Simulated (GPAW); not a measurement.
Two runs on WSeS (2H monolayer (Janus)).

The cell holds 3 atoms: 1 W, 1 S and 1 Se. Its edges and angles: a = 3.251 Å, b = 3.251 Å, c = 14.600 Å, α = 90.0°, β = 90.0°, γ = 120.0°. Vacuum lies along c.

```xyz
3
Lattice="3.2510 0.0000 0.0000 -1.6255 2.8154 0.0000 0.0000 0.0000 14.6000" Properties=species:S:1:pos:R:3
W     0.0000    1.8770    7.3586
S     1.6255    0.9385    8.8967
Se    1.6255    0.9385    5.6447
```

The structure was relaxed with PBE. The runs that relaxed it are not among those shown. Spin-orbit coupling is left out unless a run names it.

The first (GPAW, one-shot HSE06 on PBE, PAW, 9×9×1 mesh, static) moved the gap on the mesh from 1.70 eV to 2.21 eV.

What gap does the second give (GPAW, G0W0 on PBE, PAW, 9×9×1 mesh, 65 bands, screening to 36 eV, full frequency, Hilbert transform)?

2.67 eV, that is +0.46 eV from the first. The hybrid holds a fixed share of exchange, while G0W0 computes the screening of this system.

These stock PAW sets were not made for GW; the filled d or f shell of Se and W lies in the frozen core, which bears on start and correction.

In the G0W0 run levels were corrected at 2 k points alone, so a gap called «on the mesh» is the least over those, and an edge elsewhere would be missed.

Measured cost of this study's runs, whether or not they are used above (GPAW, WSeS, 3 atoms, cutoff 450 eV), all on 4 MPI ranks of Arm Neoverse V1, shared host:

| run | level | k-mesh | bands | screening cutoff | frequencies | wall time |
| --- | --- | --- | --- | --- | --- | --- |
| SCF | PBE | 12×12×1 | – | – | – | 8.5 s |
| states at fixed density | PBE | 9×9×1 | 151 | – | – | 46 s |
| G0W0 | PBE | 9×9×1 | 65 | 36 eV | full frequency | 49 s |
| hybrid levels | HSE06 on PBE | 9×9×1 | – | – | – | 4.3 s |

Each time is that of one step. Some steps read the files of earlier runs, which need not all be listed here.

[Paths, hosts, dates, memory and timing lines, banners, echoed tables and standing remarks are left out of the program output.]

[Logs are printed without paths, hosts, clocks, repeated set-up lines and the standing remarks that a program may print on its own settings, such as how far it seeks lower states.]

[Runs of the session that timed out or met a known fault of the program may be left out.]

[Hosts, paths, dates, database ids (printed as entryN), source tags and the programs' standing remarks are cut or masked in the printed files.]
